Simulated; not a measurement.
Entries from a set of simulations; values are calculated unless marked as measured.

**Convergence of a linear-scaling basis for (8,0) carbon nanotube bundle (64 atoms)**

The cell holds 64 atoms: 64 C. Its edges and angles: a = 9.564 Å, b = 9.564 Å, c = 8.522 Å, α = 90.0°, β = 90.0°, γ = 120.0°. It derives from C (graphene). graphene sheet (a = 2.46 A) rolled into an (8,0) tube of diameter 6.26 A, 2 periods, hexagonal bundle with 3.3 A between walls; every coordinate displaced by a Gaussian of 0.03 A. The structure's axis is c.

| Item | Value |
| --- | --- |
| method | Kohn-Sham DFT, PBE+D3(BJ), PAW (set soft_2), plane waves (and 3 further levels or steps) |
| program | unnamed code |
| settings of one run | cutoff 420 eV, 2×2×2 k-mesh, Fermi-Dirac occupations, smearing width 0.05 eV |
| cost | 8 runs, 11 min in all on 4 threads of Arm Neoverse V2, shared host (the runs of this entry) |
| notes | The program’s warnings: xc potential rough in thin density. The geometry was built by rule, was displaced at random and isn’t relaxed at this level: its force components are 1.9 eV/Å r.m.s. |
| free energy per atom | -250.7843 eV/atom |
| density | 1.891 g/cm³ |
| pressure | 8.827 GPa |
| r.m.s. force component | 1.936 eV/Å |
| wall time of the 6 DFT runs | 11 min |

Against plane waves at 420 eV, the forces differ by 1.4 meV/Å (0.070 %) with support functions medium, and by 0.96 meV/Å in the closest run (support functions high). At 64 atoms the fastest of the runs at a preset level, support functions low, takes roughly 2.2 times the time of plane waves (whose run also made extra analyses, so the like-for-like ratio is larger), in 11 SCF cycles against 7.

[Hosts, paths, dates, database ids (printed as entryN), source tags and the programs' standing remarks are cut or masked in the printed files.]
